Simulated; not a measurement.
# Spin valve Cu(110) / 2 Ni(110) / 7 Cu(110) / 2 Ni(110) / Cu(110) and its spacer series, part 2 of 3

Wanted: ballistic GMR of Cu(110) / 2 Ni(110) / 7 Cu(110) / 2 Ni(110) / Cu(110) and its neighbours in thickness.

unnamed code; plane-wave DFT, PBE, PAW files, collinear spin; ballistic transport by layer matching (Landauer), zero bias; PAW set soft_1.

So far, absolute magnetization (μB): step 2 (parallel, 7-layer spacer) 0.763. Also lead conductance per cell (G₀): step 2 1.36.

## (3) Antiparallel, 7-layer spacer, alignment antiparallel

The second film's moments are reversed.

File input.yaml:

```yaml
crystal:
  lattice:
    - [2.5561627297, 0.0, 0.0]
    - [0.0, 3.61496, 0.0]
    - [0.0, 0.0, 30.2976710383]
  atoms:
    - { symbol: Cu, position: [0.0, 0.0, 0.0210920728] }
    - { symbol: Cu, position: [0.5, 0.5, 0.0632762183] }
    - { symbol: Cu, position: [0.0, 0.0, 0.1054603639] }
    - { symbol: Cu, position: [0.5, 0.5, 0.1476445094] }
    - { symbol: Cu, position: [0.0, 0.0, 0.189828655] }
    - { symbol: Cu, position: [0.5, 0.5, 0.2320128005] }
    - { symbol: Ni, position: [0.0, 0.0, 0.2726445094], spin: 1.0 }
    - { symbol: Ni, position: [0.5, 0.5, 0.3117237817], spin: 1.0 }
    - { symbol: Cu, position: [0.0, 0.0, 0.3523554906] }
    - { symbol: Cu, position: [0.5, 0.5, 0.3945396361] }
    - { symbol: Cu, position: [0.0, 0.0, 0.4367237817] }
    - { symbol: Cu, position: [0.5, 0.5, 0.4789079272] }
    - { symbol: Cu, position: [0.0, 0.0, 0.5210920728] }
    - { symbol: Cu, position: [0.5, 0.5, 0.5632762183] }
    - { symbol: Cu, position: [0.0, 0.0, 0.6054603639] }
    - { symbol: Ni, position: [0.5, 0.5, 0.6460920728], spin: -1.0 }
    - { symbol: Ni, position: [0.0, 0.0, 0.685171345], spin: -1.0 }
    - { symbol: Cu, position: [0.5, 0.5, 0.7258030539] }
    - { symbol: Cu, position: [0.0, 0.0, 0.7679871995] }
    - { symbol: Cu, position: [0.5, 0.5, 0.810171345] }
    - { symbol: Cu, position: [0.0, 0.0, 0.8523554906] }
    - { symbol: Cu, position: [0.5, 0.5, 0.8945396361] }
    - { symbol: Cu, position: [0.0, 0.0, 0.9367237817] }
    - { symbol: Cu, position: [0.5, 0.5, 0.9789079272] }
magnetization:
  spin_polarized: true
kpoints:
  mp_grid: { grid: [16, 12, 1] }
hamiltonian:
  xc: pbe
  pseudopotentials: { kind: paw, paw: { folder: soft_1 } }
scf:
  occupations: { method: fermi_dirac, width: 0.05 }
output:
  transmission:
    leads: [[0, 1]]
    kmesh: [18, 14]
    e_range: [-0.27, 0.27]
    de: 0.036
  write_potential: true
  write_density: true
  volumetric_format: npy
  elf: true
```

Launch:

```
$ dft run input.yaml --threads 8 --pin off --max-ram 15360MiB --backend cpu --events-out ev --progress --plain --runs-dir out
```

Numbers of over 12 decimals in the logs are rounded to 6 here.

Log:

```text
[...]
Crystal: 24 atoms, lattice volume = 279.963 Å³
Basis set: ecut = 420 eV, 5493 PW (Γ)
Bands: 274, of which v1, the nominal top of the filled ones, is band 226 counted from 1 (225 counted from 0)
Symmetry: 4 space group operations
[...]
k-points: 63 of 192
[...]
Starting moments: Σ|m| = 4 μB on 4 of 24 sites
Starting magnetic order: antiferromagnet; an inversion exchanges its spin sublattices: spin-degenerate at every k-point
[...]
SCF iter   1: F=—  HF=-155877.503125 eV  |F-HF|=—  |Δ(HF+E_count)|=         —  Δρ=1.60e-1 (↑1.60e-1 ↓1.60e-1)  dr2=2.99e2  dr2_m=6.61e0  M=-0.000 μB ∫|m|=0.479 μB  β_m=0.30  ethr=3.10e-3  ⟨swp⟩=4.3  Hψ=103555  notcnv=0  defer=584
[...]
SCF iter  32: F=-155862.404790 eV  HF=-155862.404790 eV  |F-HF|=9.38e-8  |Δ(HF+E_count)|=   1.51e-9  Δρ=1.92e-6 (↑1.92e-6 ↓1.35e-6)  dr2=9.43e-8  dr2_m=4.55e-10  M=0.000 μB ∫|m|=0.712 μB  ethr=1.00e-12  ⟨swp⟩=7.4  Hψ=151600  notcnv=0
SCF 1 converged in 32 iterations: F = -155862.404790 eV  dr2 = 9.43e-8
[...]
transmission: 784 of 7840 steps passed
transmission: 1568 of 7840 steps passed
[...]
transmission: 7840 of 7840 steps passed
SCF converged after 32 iterations
Magnetization: 0.0000 μB (226.0000 up, 226.0000 down)
Absolute magnetization: 0.7152 μB (∫|ρ↑−ρ↓|, with the PAW one-centre terms)
[...]
Per-site moments (μB) at R_I (Å): [(2.7466293758541138e-5, 1.054417), (-1.8772920334281243e-5, 1.054417), (0.000112623, 1.054417), (-0.000589424, 1.054417), (-0.00156396, 1.035015), (0.00243843, 0.996211), (0.154752, 0.996211), (0.153653, 0.996211), (0.00248693, 0.996211), (-0.00157557, 1.035015), (-0.000542793, 1.054417), (-2.006275606657252e-8, 1.054417), (0.000542723, 1.054417), (0.00157552, 1.035015), (-0.00248656, 0.996211), (-0.153641, 0.996211), (-0.154741, 0.996211), (-0.00243806, 0.996211), (0.00156392, 1.035015), (0.000589366, 1.054417), (-0.000112637, 1.054417), (1.8751564669840773e-5, 1.054417), (-2.7469105062506015e-5, 1.054417), (-1.1451293960522526e-8, 1.054417)]
Free energy (F): -155862.404790 eV
[...]
Internal energy: -155862.297248 eV  (E = F + TS)
E sigma→0 (E₀):  -155862.351019 eV
Entropy (-TS):   -0.107542 eV (-4.481 meV/atom)
Fermi energy:    16.518681 eV
[...]
--- Band table (eV; the first three rows and the last of 126) ---
  k-point 0 ↑: bands = [... 222 lower, 15.9049, 15.9989, 16.1336, 16.3753, 16.5560, 16.7087, 16.7579, 18.0578, ... 44 higher]
  k-point 1 ↑: bands = [... 222 lower, 15.8871, 16.0247, 16.1608, 16.3624, 16.5428, 16.6926, 16.7400, 17.5564, ... 44 higher]
  k-point 2 ↑: bands = [... 222 lower, 15.8313, 16.0846, 16.2243, 16.3315, 16.4979, 16.5109, 16.6319, 16.6757, ... 44 higher]
  k-point 62 ↓: bands = [... 222 lower, 17.5509, 17.5579, 17.5779, 17.5857, 18.8302, 18.8492, 18.9306, 18.9499, ... 44 higher]
--- Transmission ---
  basis      : 85 plane waves across, 49 finite elements along
  points     : 80, standing for a mesh of 18 x 14
[...]
filled         : 1.9 meV under the level at which it is neutral
    channels       : 1.369048e0 up, 1.369048e0 down
[...]
slowest decay  : 0.1454 /Å at (0.0556, 0.4286)
  junction   : crystal 0 to crystal 0, 0.00 to 27.74 Å
    transmission   : 8.144259e-1 up, 8.143105e-1 down
[...]
resistance     : 6.0572e-4 Ω µm² beyond half of each lead's own
```

Wall time 6.4 min (8 threads of Intel Xeon 6975P-C (Granite Rapids), shared host); peak memory 7.9 GiB.

Numbers from this step:

| Property | Result |
| --- | --- |
| free energy | -155862.4048 eV |
| energy at zero smearing | -155862.3510 eV |
| absolute magnetization | 0.7152 μB |
| step of the lead's potential | 2 meV |
| conductance of the junction | 6.75e14 S/m² |
| junction conductance per cell | 0.8055 G₀ |
| estimated errors of the junction's conductance | 0.1, 0, 11.1, 1, 0.2 % (energy step, band edges, k-mesh, leads' steps, distance from neutral) |
| area resistance that the stack adds (contact term taken off, spin by spin) | 0.6057 fΩ m² |

Per spin. Table of transmission, zone mean, T up = T down by energy, zero at the Fermi level:

```csv
energy (eV),"transmission, zone mean, T up = T down"
-0.270,0.648
-0.234,0.621
-0.198,0.659
-0.162,0.712
-0.126,0.718
-0.090,0.748
-0.054,0.753
-0.018,0.791
0.018,0.814
0.054,0.860
0.090,0.912
0.126,0.951
0.162,0.978
0.198,0.993
0.234,0.996
0.270,0.995
```

Transmission over k1 and k2. At -0.0180 eV from the Fermi level (the log's summary may quote the solved energy on the other side of it), spin up.

Ten even steps from '0' (0.00) to '9' (1.99):
```
145769660006696754
003243553235534230
004314545954541340
000144444844444100
001454444444445410
001544444444444510
003444443334444430
001544444444444510
001454444444445410
000144444844444100
004314545954541340
003243553235534230
145769660006696754
959999440004499995
```
Columns: k1 (b1) from -0.5 to 0.444; rows upwards: k2 (b2) from -0.5 to 0.429.

Transmission over k1 and k2. At -0.0180 eV from the Fermi level (the log's summary may quote the solved energy on the other side of it), spin down.

Values, 14 rows by 16 columns, each cell a mean:
```
0.44 0.86 1.18 1.33 1.64 1.57 1.31 0.14 0.00 0.29 1.31 1.64 1.55 1.35 1.13 0.83
0.01 0.19 0.66 0.74 0.77 0.94 1.07 0.82 0.49 0.85 1.08 0.89 0.81 0.70 0.68 0.12
0.00 0.22 0.90 0.57 0.61 0.95 0.89 1.13 1.84 1.10 0.90 0.94 0.55 0.62 0.92 0.11
0.00 0.00 0.10 0.56 0.94 0.98 0.95 0.98 1.57 0.97 0.95 0.98 0.93 0.49 0.06 0.00
0.05 0.09 0.55 0.97 0.98 0.95 0.89 0.88 0.88 0.88 0.90 0.96 0.99 0.97 0.48 0.05
0.00 0.09 0.56 0.99 0.94 0.87 0.83 0.82 0.82 0.82 0.83 0.88 0.95 0.99 0.49 0.05
0.02 0.27 0.83 0.97 0.92 0.85 0.81 0.79 0.79 0.80 0.81 0.86 0.93 0.98 0.80 0.21
0.00 0.09 0.56 0.99 0.94 0.87 0.83 0.82 0.82 0.82 0.83 0.88 0.95 0.99 0.49 0.05
0.05 0.09 0.55 0.97 0.98 0.95 0.89 0.88 0.88 0.88 0.90 0.96 0.99 0.97 0.48 0.05
0.00 0.00 0.10 0.56 0.94 0.98 0.95 0.98 1.57 0.97 0.95 0.98 0.93 0.49 0.06 0.00
0.00 0.22 0.90 0.57 0.61 0.95 0.89 1.13 1.84 1.10 0.90 0.94 0.55 0.62 0.92 0.11
0.01 0.19 0.66 0.74 0.77 0.94 1.07 0.82 0.49 0.85 1.08 0.89 0.81 0.70 0.68 0.12
0.44 0.86 1.18 1.33 1.64 1.57 1.31 0.14 0.00 0.29 1.31 1.64 1.55 1.35 1.13 0.83
1.78 1.26 1.88 1.96 1.95 1.29 0.89 0.10 0.00 0.19 0.90 1.40 1.95 1.96 1.86 1.18
```
Columns: k1 (b1) from -0.5 to 0.444; rows upwards: k2 (b2) from -0.5 to 0.429.

Spin density in the ca plane at fractional y = 0.000, with atoms of Cu and Ni within 0.2 Å of it.

Ten even steps from '0' (-0.51 e/Å³) to '9' (0.02 e/Å³), each cell a mean:
```
99999999999999999999999999737999999999999999
99999999999999999999999999989999999999999999
99999999999999999999999999999999999999999999
99999999999999999999999999999999999999999999
99999999999999999999999999999999999999999999
99999999999999999999999999999999999999999999
99999999999999999999999999858999999999999999
99999999999999999999999999606999999999999999
```
Columns run along c (16.0 Å, from fractional 0.36 to 0.89 of the cell), rows up along a (2.6 Å). Atoms in or near the plane, at fractional coordinates: Cu at (0.44, 0.00), Cu at (0.52, 0.00), Cu at (0.61, 0.00), Ni at (0.69, 0.00), Cu at (0.77, 0.00), Cu at (0.85, 0.00).

ELF of down spins in the ca plane at fractional y = 0.000, with atoms of Cu and Ni within 0.2 Å of it. It is the smooth field of the valence electrons, not physical close to the nuclei.

Ten even steps from '0' (0.15) to '9' (0.96), each cell a mean:
```
30000033000003200000320000585000014000001400
00000000000000000000000000121000000000000000
00000000001000000000000010000000000001000000
00010000011100001100000111000011000001100001
00000000001000000100000010000010000001000000
00000000000000000000000000010000000000000000
10000011000001100000110000363000002000001200
50000055000006500000650000696100037100003710
```
Columns run along c (16.0 Å, from fractional 0.36 to 0.89 of the cell), rows up along a (2.6 Å). Atoms in or near the plane, at fractional coordinates: Cu at (0.44, 0.00), Cu at (0.52, 0.00), Cu at (0.61, 0.00), Ni at (0.69, 0.00), Cu at (0.77, 0.00), Cu at (0.85, 0.00).

Electrostatic potential energy in the ca plane at fractional y = 0.000, with atoms of Cu and Ni within 0.2 Å of it. With pseudopotentials it is smooth inside the atoms' cores, unlike the true potential.

Values in eV, 5 rows by 16 columns, each cell a mean:
```
-35  -5  -2 -37  13 -28 -12   6   4  10 -31  -9   2 -38  11 -24
  4  14  14   4  18   6  11  16   5  17   6  12  15   3  18   8
 15  18  18  15  19  16  17  19  15  19  16  17  18  15  19  16
-10   7   9 -11  16  -6   3  12  -2  15  -8   5  11 -12  16  -4
-44 -10  -7 -46  11 -37 -19   5  12   8 -40 -15  -3 -48   9 -33
```
Columns run along c (16.0 Å, from fractional 0.00 to 0.53 of the cell; values clipped at the 3rd and 97th percentile), rows up along a (2.6 Å). Atoms in or near the plane, at fractional coordinates: Cu at (0.02, 0.00), Cu at (0.11, 0.00), Cu at (0.19, 0.00), Ni at (0.27, 0.00), Cu at (0.35, 0.00), Cu at (0.44, 0.00), Cu at (0.52, 0.00).

The conductance of the junction is 6.8e14 S/m², 5.9 % under the 7.2e14 S/m² of the last finished run, within the error estimates, leads' steps apart, of 9.8 and 11 %.

## (4) Magnetoresistance, 7-layer spacer

This step: plane-wave DFT, PBE, PAW files, collinear spin; ballistic transport by layer matching (Landauer), zero bias; (parallel - antiparallel) / antiparallel conductance; PAW set soft_1.

Numbers from this step:

```
parallel          : 7.18e14
antiparallel      : 6.75e14
magnetoresistance : 6.317 %
```

Parallel films pass 0.718 and antiparallel ones 0.675×10¹⁵ S/m², a magnetoresistance of 6.3 %: one spin passes both films easily only when they are parallel.

## (5) Coupling energy, 7-layer spacer

This step: plane-wave DFT, PBE, PAW files, collinear spin; ballistic transport by layer matching (Landauer), zero bias; (E parallel - E antiparallel) / 2A, printed in mJ/m^2; PAW set soft_1.

This step gave:

```
E parallel less E antiparallel : -2.81e-4 eV
coupling of the two films      : -0.2437 mJ/m²
```

The parallel state lies lower, by 0.28 meV per cell, too little to trust at these settings.

## (6) Parallel, 8-layer spacer, spacer layers 8

The spacer grows to 8 layers, parallel moments first.

This step: plane-wave DFT, PBE, PAW files, collinear spin; ballistic transport by layer matching (Landauer), zero bias; PAW set soft_1.

System of this step: Cu(110) / 2 Ni(110) / 8 Cu(110) / 2 Ni(110) / Cu(110). The cell holds 24 atoms: 20 Cu and 4 Ni. Its edges and angles: a = 2.556 Å, b = 3.615 Å, c = 30.298 Å, α = 90.0°, β = 90.0°, γ = 90.0°. It derives from Cu and Ni. Regions: lead, 12 atoms (12 Cu); films, 12 atoms (4 Ni and 8 Cu). The structure is stacked along c, and the current runs across the ab planes.

input.yaml: that of step 3 with these lines changed.

```diff
@@ -21,5 +21,5 @@
     - { symbol: Cu, position: [0.0, 0.0, 0.6054603639] }
-    - { symbol: Ni, position: [0.5, 0.5, 0.6460920728], spin: -1.0 }
-    - { symbol: Ni, position: [0.0, 0.0, 0.685171345], spin: -1.0 }
-    - { symbol: Cu, position: [0.5, 0.5, 0.7258030539] }
+    - { symbol: Cu, position: [0.5, 0.5, 0.6476445094] }
+    - { symbol: Ni, position: [0.0, 0.0, 0.6882762183], spin: 1.0 }
+    - { symbol: Ni, position: [0.5, 0.5, 0.7273554906], spin: 1.0 }
     - { symbol: Cu, position: [0.0, 0.0, 0.7679871995] }
@@ -48,2 +48 @@
   volumetric_format: npy
-  elf: true
```

Log:

```text
[...]
Crystal: 24 atoms, lattice volume = 279.963 Å³
Basis set: ecut = 420 eV, 5493 PW (Γ)
Bands: 274, of which v1, the nominal top of the filled ones, is band 226 counted from 1 (225 counted from 0)
Symmetry: 8 space group operations
[...]
k-points: 63 of 192
[...]
Starting moments: Σ|m| = 4 μB on 4 of 24 sites
[...]
points     : 80, standing for a mesh of 18 x 14
[...]
filled         : 0.7 meV under the level at which it is neutral
    channels       : 1.369048e0 up, 1.369048e0 down
[...]
slowest decay  : 0.1458 /Å at (0.0556, 0.4286)
  junction   : crystal 0 to crystal 0, -0.00 to 27.74 Å
    transmission   : 9.919394e-1 up, 7.687480e-1 down
[...]
resistance     : 4.6943e-4 Ω µm² beyond half of each lead's own
[key lines of the parts left out:]
SCF converged after 28 iterations
Magnetization: 0.6571 μB (226.3285 up, 225.6715 down)
Free energy (F): -155862.400549 eV
Fermi energy:    16.520363 eV
```

Run time: 4.2 min. Hardware: 8 threads; peak memory 7.7 GiB; 29 min of CPU time.

This step gave:

```
free energy                                                                : -155862.4005 eV
energy at zero smearing                                                    : -155862.3461 eV
magnetization                                                              : 0.6571 μB
absolute magnetization                                                     : 0.8225 μB
step of the lead's potential                                               : 8 meV
estimated errors of the lead's conductance                                 : 0, 7.6, 0 % (band edges, k-mesh, distance from neutral)
lead conductance per cell                                                  : 1.364 G₀
conductance of the junction                                                : 7.25e14 S/m²
junction conductance per cell                                              : 0.8642 G₀
estimated errors of the junction's conductance                             : 0.5, 0, 8.8, 4919, 0.1 % (energy step, band edges, k-mesh, leads' steps, distance from neutral)
area resistance that the stack adds (contact term taken off, spin by spin) : 0.4694 fΩ m²
```

Per spin. Transmission, zone mean against energy, zero at the Fermi level:

```csv
energy (eV),T up,T down
-0.270,0.767,0.852
-0.234,0.759,0.885
-0.198,0.791,0.837
-0.162,0.821,0.786
-0.126,0.848,0.739
-0.090,0.878,0.752
-0.054,0.915,0.686
-0.018,0.987,0.723
0.018,0.992,0.769
0.054,0.994,0.821
0.090,0.981,0.862
0.126,0.987,0.908
0.162,0.987,0.920
0.198,0.994,0.923
0.234,1.00,0.923
0.270,1.02,0.934
```

The conductance of the junction is 7.2e14 S/m², 7.3 % over the 6.8e14 S/m² of the last finished run, within the error estimates, leads' steps apart, of 11 and 8.8 %. The estimate from the leads' steps, 4919 %, is larger still.

## (7) Antiparallel, 8-layer spacer, spacer layers 8, alignment antiparallel

The second film's moments are reversed.

input.yaml: that of step 6 with these lines changed.

```diff
@@ -22,4 +22,4 @@
     - { symbol: Cu, position: [0.5, 0.5, 0.6476445094] }
-    - { symbol: Ni, position: [0.0, 0.0, 0.6882762183], spin: 1.0 }
-    - { symbol: Ni, position: [0.5, 0.5, 0.7273554906], spin: 1.0 }
+    - { symbol: Ni, position: [0.0, 0.0, 0.6882762183], spin: -1.0 }
+    - { symbol: Ni, position: [0.5, 0.5, 0.7273554906], spin: -1.0 }
     - { symbol: Cu, position: [0.0, 0.0, 0.7679871995] }
```

Log:

```text
[...]
Crystal: 24 atoms, lattice volume = 279.963 Å³
Basis set: ecut = 420 eV, 5493 PW (Γ)
Bands: 274, of which v1, the nominal top of the filled ones, is band 226 counted from 1 (225 counted from 0)
Symmetry: 4 space group operations
[...]
k-points: 63 of 192
[...]
Starting moments: Σ|m| = 4 μB on 4 of 24 sites
[...]
points     : 80, standing for a mesh of 18 x 14
[...]
filled         : 0.3 meV under the level at which it is neutral
    channels       : 1.369048e0 up, 1.369048e0 down
[...]
slowest decay  : 0.1459 /Å at (0.0556, 0.4286)
  junction   : crystal 0 to crystal 0, -0.00 to 27.74 Å
    transmission   : 8.340416e-1 up, 8.337974e-1 down
[...]
resistance     : 5.9696e-4 Ω µm² beyond half of each lead's own
[key lines of the parts left out:]
SCF converged after 30 iterations
Magnetization: -0.0000 μB (226.0000 up, 226.0000 down)
Free energy (F): -155862.400315 eV
Fermi energy:    16.520610 eV
```

The job ended after 6.3 min (8 threads; peak memory 8 GiB; 46 min of CPU time).

Numbers from this step:

| Quantity | Value |
| --- | --- |
| free energy | -155862.4003 eV |
| energy at zero smearing | -155862.3454 eV |
| absolute magnetization | 0.7821 μB |
| step of the lead's potential | 8.1 meV |
| conductance of the junction | 6.80e14 S/m² |
| junction conductance per cell | 0.8106 G₀ |
| estimated errors of the junction's conductance | 0.1, 0.1, 9.9, 235.6, 0 % (energy step, band edges, k-mesh, leads' steps, distance from neutral) |
| area resistance that the stack adds (contact term taken off, spin by spin) | 0.5970 fΩ m² |

Per spin. The transmission, zone mean, T up = T down by energy, zero at the Fermi level:

```csv
energy (eV),"transmission, zone mean, T up = T down"
-0.270,0.746
-0.234,0.715
-0.198,0.731
-0.162,0.751
-0.126,0.754
-0.090,0.761
-0.054,0.741
-0.018,0.777
0.018,0.834
0.054,0.871
0.090,0.912
0.126,0.923
0.162,0.936
0.198,0.945
0.234,0.954
0.270,0.968
```

The conductance of the junction is 6.8e14 S/m², 6.2 % under the 7.2e14 S/m² of the last finished run, within the error estimates, leads' steps apart, of 8.8 and 9.9 %. The estimate from the leads' steps, 236 %, is larger still.

## (8) Magnetoresistance, 8-layer spacer

This step: plane-wave DFT, PBE, PAW files, collinear spin; ballistic transport by layer matching (Landauer), zero bias; (parallel - antiparallel) / antiparallel conductance; PAW set soft_1.

This step gave:

- parallel: 7.25e14
- antiparallel: 6.80e14
- magnetoresistance: 6.612 %

Parallel films pass 0.725 and antiparallel ones 0.680×10¹⁵ S/m², a magnetoresistance of 6.6 %: one spin passes both films easily only when they are parallel.

## (9) Coupling energy, 8-layer spacer

This step: plane-wave DFT, PBE, PAW files, collinear spin; ballistic transport by layer matching (Landauer), zero bias; (E parallel - E antiparallel) / 2A, printed in mJ/m^2; PAW set soft_1.

Numbers from this step:

```
E parallel less E antiparallel : -7.30e-4 eV
coupling of the two films      : -0.6331 mJ/m²
```

The parallel state lies lower, by 0.73 meV per cell, too little to trust at these settings.

(Continued in part 3 of 3.)

[Logs are printed without paths, hosts, clocks, repeated set-up lines and the standing remarks that a program may print on its own settings, such as how far it seeks lower states.]

[Hosts, paths, dates, database ids (printed as entryN), source tags and the programs' standing remarks are cut or masked in the printed files.]
